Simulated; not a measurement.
The compound is SrMoO3 (Pm-3m).

```xyz
5
Lattice="0.0000 -3.9760 0.0000 0.0000 0.0000 3.9760 -3.9760 0.0000 0.0000" Properties=species:S:1:pos:R:3 pbc="T T T"
Sr    0.0000    0.0000    0.0000
Mo   -1.9880   -1.9880    1.9880
O     0.0000   -1.9880    1.9880
O    -1.9880   -1.9880    0.0000
O    -1.9880    0.0000    1.9880
```

 The program's search for lower electronic states was switched off, so nothing shows that the state found is the lowest. PAW set soft_2, made with PBE.

A constrained-RPA run (non-magnetic LDA; Mo t2g + anion p, bands v10 to c2, 6×6×6 mesh, medium accuracy) builds 12 functions on bands 10 eV wide, with 20.0 electrons in the window. The bare on-site interaction is 14.3 eV and the bare J 0.61 eV.

Estimate U, U′ and J.

On the Mo t2g shell, U = 4.98 eV (35 % of the bare value), U′ = 4.10 eV, J = 0.45 eV.

The parent state is non-magnetic and the interaction static (zero frequency); U depends on the window and the orbitals, so it belongs to this model alone. A window that holds the anion p bands defines a model with explicit ligands; its U belongs to that model and is not the U of DFT+U.

Cost of the run (SCF and constrained RPA, LDA, SrMoO3, 5 atoms, k-mesh 6×6×6, cutoff 420 eV, screening k-mesh 6×6×6): 6.8 min of wall time on 16 threads of Arm Neoverse N1, shared host.

[Paths, hosts, dates, memory and timing lines, banners, echoed tables and standing remarks are left out of the program output.]

[Logs are printed without paths, hosts, clocks, repeated set-up lines and the standing remarks that a program may print on its own settings, such as how far it seeks lower states.]

[Runs of the session that timed out or met a known fault of the program may be left out.]

[Hosts, paths, dates, database ids (printed as entryN), source tags and the programs' standing remarks are cut or masked in the printed files.]
